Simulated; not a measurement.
# Scatterers in a linear Pt chain, part 6 of 6

Aim: how strongly do single defects scatter electrons in this chain?

DFT LDA, plane waves, PAW; relaxation of a chain's period (the session's first sound run).

So far, transmission at the energy nearest the Fermi level, one spin: step 5 (the open system, k-mesh 1×1×5) 2.72; step 7 (transmission, k-mesh 1×1×5) 3.85; step 10 (transmission between the leads, k-mesh 1×1×4) 1.50.

**12. The same system on other settings: scf.convergence.dr2_threshold = 1e-06**

This step: DFT LDA, plane waves, PAW; transmission of a junction in a chain; changed: scf.convergence.dr2_threshold = 1e-06.

System of this step: linear Pt chain, two Pt replaced by Hg, 3 periods apart. The cell holds 13 atoms: 11 Pt and 2 Hg. Its edges and angles: a = 7.500 Å, b = 7.500 Å, c = 29.794 Å, α = 90.0°, β = 90.0°, γ = 90.0°. Regions: held atoms, 8 atoms (8 Pt); free atoms, 5 atoms (3 Pt and 2 Hg). Vacuum lies along a and b. The structure's axis is c.

The atoms of the transmission run (two Pt replaced by Hg, 3 periods apart) are kept and the input is varied, to see whether the result depends on it. The ELF is not written this time.

input.yaml

```yaml
crystal:
  lattice:
    - [7.5, 0.0, 0.0]
    - [0.0, 7.5, 0.0]
    - [0.0, 0.0, 29.7941043202]
  atoms:
    - { symbol: Pt, position: [0.5, 0.5, 0.0] }
    - { symbol: Pt, position: [0.5, 0.5, 0.077294859] }
    - { symbol: Pt, position: [0.5, 0.5, 0.154589719] }
    - { symbol: Pt, position: [0.5, 0.5, 0.231884578] }
    - { symbol: Pt, position: [0.5, 0.5, 0.3053267185] }
    - { symbol: Hg, position: [0.5, 0.5, 0.3832588045] }
    - { symbol: Pt, position: [0.5, 0.5, 0.460980307] }
    - { symbol: Pt, position: [0.5, 0.5, 0.5352659282] }
    - { symbol: Hg, position: [0.5, 0.5, 0.6130404289] }
    - { symbol: Pt, position: [0.5, 0.5, 0.690820563] }
    - { symbol: Pt, position: [0.5, 0.5, 0.768115422] }
    - { symbol: Pt, position: [0.5, 0.5, 0.845410281] }
    - { symbol: Pt, position: [0.5, 0.5, 0.922705141] }
kpoints:
  mp_grid: { grid: [1, 1, 5] }
scf:
  occupations: { method: fermi_dirac, width: 0.05 }
  convergence: { dr2_threshold: 1.0e-06 }
hamiltonian:
  xc: lda
output:
  transmission:
    e_range: [-2, 2]
    de: 0.035
    kmesh: [1, 1]
    reduced_basis: true
    leads: [[12, 0]]
  dos: { projected: true, e_range: [-4, 3] }
  write_potential: true
  write_density: true
  volumetric_format: npy
```

Launch:

```bash
dft run input.yaml --threads 4 --pin off --max-ram 8192MiB --backend cpu --events-out ev --progress --plain --runs-dir out
```

Numbers of over 12 decimals in the logs are rounded to 6 here.

What it wrote:

```text
[...]
Crystal: 13 atoms, lattice volume = 1675.918 Å³
Basis set: ecut = 420 eV, 32787 PW (Γ)
Bands: 143, of which v1, the nominal top of the filled ones, is band 119 counted from 1 (118 counted from 0)
Symmetry: 8 space group operations
[...]
k-points: 3 of 5 (time reversal used)
[...]
SCF iter   1: F=—  HF=-161698.667157 eV  |F-HF|=—  |Δ(HF+E_count)|=         —  Δρ=1.22e-2  dr2=2.52e1  ethr=1.77e-3  ⟨swp⟩=7.3  Hψ=1590  notcnv=0  defer=14
[...]
SCF iter  11: F=-161698.407062 eV  HF=-161698.407062 eV  |F-HF|=3.51e-7  |Δ(HF+E_count)|=   4.81e-7  Δρ=3.31e-6  dr2=4.49e-7  ethr=4.20e-10  ⟨swp⟩=24.7  Hψ=1408  notcnv=0
SCF 1 converged in 11 iterations: F = -161698.407062 eV  dr2 = 4.49e-7
[...]
transmission: 37 of 222 steps passed
transmission: 74 of 222 steps passed
[...]
transmission: 222 of 222 steps passed
SCF converged after 11 iterations
Free energy (F): -161698.407062 eV
[...]
Internal energy: -161698.224587 eV  (E = F + TS)
E sigma→0 (E₀):  -161698.315824 eV
Entropy (-TS):   -0.182475 eV (-14.037 meV/atom)
Fermi energy:    -2.736188 eV
[...]
--- Band table (eV) ---
  k-point 0: bands = [... 115 lower, -2.9434, -2.8749, -2.7618, -2.7618, -2.7371, -2.6527, -2.6099, -2.6099, ... 20 higher]
  k-point 1: bands = [... 115 lower, -3.1171, -2.8916, -2.8916, -2.8119, -2.6767, -2.5163, -2.5002, -2.5002, ... 20 higher]
  k-point 2: bands = [... 115 lower, -3.1877, -3.0598, -3.0598, -2.7706, -2.7026, -2.4460, -2.3922, -2.3922, ... 20 higher]
--- Transmission ---
  basis      : 497 plane waves across, 37 finite elements along
  points     : 1, standing for a mesh of 1 x 1
[...]
filled         : 13.1 meV over the level at which it is neutral
    channels       : 4.000000e0 a spin
[...]
junction   : crystal 0 to crystal 0, -0.45 to 27.04 Å
    transmission   : 2.719881e0 a spin
[...]
conductance    : 3.6992e14 S/m² at 300 K (3.6935e14 on every other energy)
[...]
resistance     : 8.8834e-4 Ω µm² beyond half of each lead's own
```

Elapsed: 29 s, on 4 threads of Intel Xeon 6975P-C (Granite Rapids), shared host; peak memory 3.1 GiB.

Numbers from this step:

```
energy at zero smearing                                      : -161698.3158 eV
transmission at the energy nearest the Fermi level, one spin : 2.720
step of the lead's Hamiltonian                               : 58.6 meV
conductance of the junction                                  : 2.686 G₀
```

The transmission, one spin by energy, zero at the Fermi level:

energy (eV), transmission, one spin and a bar:
```
    -2.00       0.70 ######
    -1.90       0.51 ####
    -1.79       0.41 ###
    -1.69       0.32 ##
    -1.58       0.21 
    -1.48       0.17 
    -1.37       0.42 ###
    -1.23       0.90 ########
    -1.12       1.07 ##########
    -1.02       1.17 ###########
    -0.92       1.25 ###########
    -0.81       1.35 #############
    -0.70       1.51 ##############
    -0.60       1.75 #################
    -0.49       2.09 ####################
    -0.39       2.49 #########################
    -0.28       2.85 ############################
    -0.18       3.00 ##############################
    -0.07       2.91 #############################
    -0.01       2.72 ###########################
     0.07       2.45 ########################
     0.17       2.08 ####################
     0.28       1.77 #################
     0.38       1.52 ##############
     0.48       1.35 ############
     0.59       1.22 ###########
     0.69       1.14 ##########
     0.80       1.08 ##########
     0.91       1.04 #########
     1.01       1.00 #########
     1.11       1.00 #########
     1.22       1.00 #########
     1.36       1.00 #########
     1.47       0.99 #########
     1.57       0.99 #########
     1.68       0.99 #########
     1.78       0.99 #########
     1.89       0.99 #########
     1.99       0.99 #########
```

Open channels of the lead, one spin against energy, zero at the Fermi level:

```
energy (eV)  open channels of the lead, one spin
     -2.000                                    4
     -1.790                                    4
     -1.615                                    6
     -1.405                                    6
     -1.195                                    6
     -0.985                                    6
     -0.810                                    6
     -0.600                                    6
     -0.390                                    4
     -0.215                                    4
     -0.005                                    4
      0.205                                    4
      0.415                                    3
      0.590                                    3
      0.800                                    3
      1.010                                    3
      1.185                                    1
      1.395                                    1
      1.605                                    1
      1.815                                    1
```

It took 29 s against 30 s for the run it varies, and the conductance is 2.69 G₀ against 2.69 G₀.

The transmission at the energy nearest the Fermi level, one spin, channels at the energy nearest the Fermi level, one spin, step of the lead's Hamiltonian and conductance of the junction stay within 0.2 % plus 0.001 of the run it varies.

**13. What came out**

```
conductance of the perfect wire                     : 4.00 G₀
conductance, two Pt replaced by Hg, 3 periods apart : 2.69 G₀
thermopower, two Pt replaced by Hg, 3 periods apart : 9.01 μV/K
conductance, one atom moved sideways, not relaxed   : 3.85 G₀
thermopower, one atom moved sideways, not relaxed   : 0.543 μV/K
conductance, one Pt replaced by In                  : 1.50 G₀
thermopower, one Pt replaced by In                  : -2.08 μV/K
```

**Reading.** The lowest conductance comes with one Pt replaced by In (1.50 G₀) and the highest with one atom moved sideways, not relaxed (3.85 G₀). With two Pt replaced by Hg, 3 periods apart, 67 % of the conductance of that run's own lead (4.00 G₀) is left. With one atom moved sideways, not relaxed, 96 % of the conductance of that run's own lead (4.00 G₀) is left, so it scatters little at the Fermi level. With one Pt replaced by In, 37 % of the conductance of that run's own lead (4.00 G₀) is left. Transport is coherent and elastic here: the atoms are frozen, so scattering by vibrations plays no part. The free region is short: held atoms still bear up to 3.7 eV/Å after a relaxation, and in that cell it isn't centred on the defect. Spin-orbit coupling is left out, which matters for the bands of heavy atoms. In 3 runs the program finds the step of the lead's Hamiltonian too large, so longer leads may change the transmission. One term of the program's error estimate for a conductance, of a junction or of the perfect wire, reaches 15 % in this session. A junction with open d shells ran without spin, and none was tried there; atoms at the junction may want a moment. A cell with an odd number of electrons ran without spin; a level of the scatterer near the Fermi level could split if spin were allowed. The lead's cell of one atom keeps the chain straight and evenly spaced; a zigzag or dimerised form may lie lower.

[Logs are printed without paths, hosts, clocks, repeated set-up lines and the standing remarks that a program may print on its own settings, such as how far it seeks lower states.]

[Hosts, paths, dates, database ids (printed as entryN), source tags and the programs' standing remarks are cut or masked in the printed files.]
